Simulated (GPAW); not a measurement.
Entries from a set of simulations; values are calculated unless marked as measured.

```xyz
16
Lattice="0.000 5.271 5.271 5.271 0.000 5.271 5.271 5.271 0.000" Properties=species:S:1:pos:R:3 pbc="T T T" subject="Near-edge structure at the Se K edge of zinc-blende (ZnSe)₁₋ₓ(BeSe)ₓ at x = 0.75" method="X-ray absorption from dipole matrix elements to empty bands, plane-wave PAW PBE (and 2 further levels or steps)" program="GPAW 26.7.0" settings_of_one_run="absorber element Se, edge K, core hole XCH, cutoff 400 eV, 3×3×3 k-mesh, smearing width 0.04 eV, charge keyword -1 e, hole distance 7.455 Å, k mesh spectrum 4×4×4, empty bands 151, core width tabulated 2.33 eV" cost="6 runs, 11 min in all on 4 MPI ranks of Arm Neoverse V2, shared host (the runs of this entry)" absorber_and_edge="Se K, atom 2 of the ground-state input (counted from 1)" surroundings="3 Be at 2.24 Å and 1 Zn at 2.39 Å (distorted tetrahedral)" highest_intensity_below_24_ev="4.0 eV above the zero, height 1.62"
Be    5.277   10.541    5.277
Se    1.387    1.250    1.250
Be    7.902    7.901   10.532
Se    3.952    3.946    1.313
Be    7.905   10.540    7.907
Se    4.027    1.239    3.883
Be    5.269    7.904    7.906
Se    6.583    3.953    3.953
Zn    0.008    2.629    2.636
Se    1.330    4.103    3.960
Be    2.645    5.272    2.635
Se    3.892    6.523    4.017
Zn    7.915    7.878    5.269
Se    3.952    4.101    6.587
Be    5.271    5.278    5.277
Se    6.526    6.519    6.662
```

[Logs are printed without paths, hosts, clocks, repeated set-up lines and the standing remarks that a program may print on its own settings, such as how far it seeks lower states.]

[Hosts, paths, dates, database ids (printed as entryN), source tags and the programs' standing remarks are cut or masked in the printed files.]

[Lists of maxima count a maximum above −3 eV only where it reaches 4 % of the highest in the window and stands out from its surroundings by 2 % of it (1.5 % where it reaches 55 %); shoulders and weaker maxima are passed over, and of the rest the first, up to two pre-edge ones and the few strongest are named.]
